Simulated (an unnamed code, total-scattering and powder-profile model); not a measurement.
**What does this PDF say?**

The sample is crystalline CdCu2Si2. Simulated PDF in the usual small-box form: Gaussian pair peaks weighted by bi bj/⟨b⟩² (atomic numbers for X-rays), the baseline −4πρ₀r, resolution damping and a Fourier cut at Qmax. Settings: X-ray weights (bi = Z), Uiso Cd 0.0034, Cu 0.0041, Si 0.0042 Å², Qmax 24 Å⁻¹, Qdamp 0.045 Å⁻¹, Qbroad 0.017 Å⁻¹, δ₂ 2.5 Å², r up to 20.0 Å.

```text
 0.90  -0.81   1.00  -0.72   1.10  -0.98   1.20  -0.98
 1.30  -0.99   1.40  -1.28   1.50  -1.12   1.60  -1.33
 1.70  -1.49   1.80  -1.30   1.90  -1.73   2.00  -1.55
 2.10  -1.65   2.20  -1.79   2.30   1.07   2.40   2.10
 2.50  -1.14   2.60  -1.59   2.70   0.49   2.80   0.91
 2.90   1.19   3.00   2.73   3.10   5.68   3.20   6.37
 3.30   1.20   3.40  -3.22   3.50  -2.62   3.60  -2.77
 3.70  -2.96   3.80   1.48   3.90   3.99   4.00   0.45
 4.10  -1.66   4.20  -1.51   4.30  -3.03   4.40  -2.71
 4.50  -0.40   4.60  -0.27   4.70  -2.44   4.80  -4.00
 4.90   0.39   5.00   7.14   5.10   4.89   5.20  -2.73
 5.30  -4.17   5.40  -0.51   5.50   1.80   5.60   3.20
 5.70   5.24   5.80   3.07   5.90  -2.25   6.00  -2.76
 6.10  -0.45   6.20   2.23   6.30   5.45   6.40   2.55
 6.50  -3.15   6.60  -3.31   6.70  -1.89   6.80  -2.25
 6.90  -3.70   7.00  -4.56   7.10  -3.29   7.20  -3.10
 7.30  -1.56   7.40   3.10   7.50   2.45   7.60  -1.91
 7.70  -0.56   7.80   5.13   7.90   8.18   8.00   5.08
 8.10  -0.83   8.20  -2.54   8.30   0.94   8.40   1.91
 8.50  -1.64   8.60   0.92   8.70   7.03   8.80   3.31
 8.90  -3.67   9.00  -5.49   9.10  -6.15   9.20  -5.32
 9.30  -3.90   9.40  -2.82   9.50   0.33   9.60   1.99
 9.70   0.29   9.80  -1.48   9.90   1.22  10.00   6.87
10.10   5.10  10.20  -0.39  10.30   0.40  10.40   0.33
10.50  -3.36  10.60  -3.24  10.70   0.99  10.80   3.25
10.90   0.97  11.00   1.96  11.10   5.23  11.20   0.45
11.30  -4.04  11.40  -1.90  11.50  -1.39  11.60  -1.49
11.70  -1.06  11.80  -2.92
```
(pairs of r in Å and G in Å⁻²)

Q: Which pairs make the first peaks, at what distances and how many?

| maximum (Å) | G (Å⁻²) | heaviest pairs near it |
| --- | --- | --- |
| 2.37 | 2.4 | Cu–Si 2.376 Å, 4 per Cu on average |
| 3.17 | 6.8 | Cd–Cu 3.182 Å, 8 per Cd on average |
| 3.89 | 4.1 | Cd–Cd 3.894 Å, 4 per Cd on average; Cu–Cu 3.894 Å, 4 per Cu on average; Cd–Si 3.879 Å, 2 per Cd on average |

Weights bi bj/⟨b⟩² an atom pair: Cd–Cd 3.21, Cd–Cu 1.94, Cd–Si 0.94, Cu–Cu 1.17, Cu–Si 0.57, Si–Si 0.27.

Further pairs under 3.3 Å, not among the heaviest above: Si–Si 2.310 Å, 1 per Si; Cu–Cu 2.753 Å, 4 per Cu; Cd–Si 2.986 Å, 8 per Cd.

Below the shortest distance G follows −4πρ₀r with ρ₀ = 0.0655 Å⁻³, a slope of -0.823 Å⁻³. The cut at Qmax adds ripples of period 2π/Qmax = 0.26 Å.

The structure:

Space group I4/mmm (no. 139), a = 3.8935 Å, c = 10.0676 Å.

```csv
site,atom,x,y,z
2a,Cd,0,0,0
4d,Cu,1/2,0,1/4
4e,Si,1/2,1/2,0.1147
```

The structure is made up (other elements in a known structure type) and was relaxed with DFT (PBEsol) in that symmetry; it need not be stable.

The run (unnamed code, cell relaxation, PBEsol, spin-polarised, CdCu2Si2, 5 atoms, k-mesh 9×9×9, cutoff 420 eV) took 67 s on 4 threads of Arm Neoverse V1, shared host.

[Logs are printed without paths, hosts, clocks, repeated set-up lines and the standing remarks that a program may print on its own settings, such as how far it seeks lower states.]

[A formula made up here can match a known compound.]
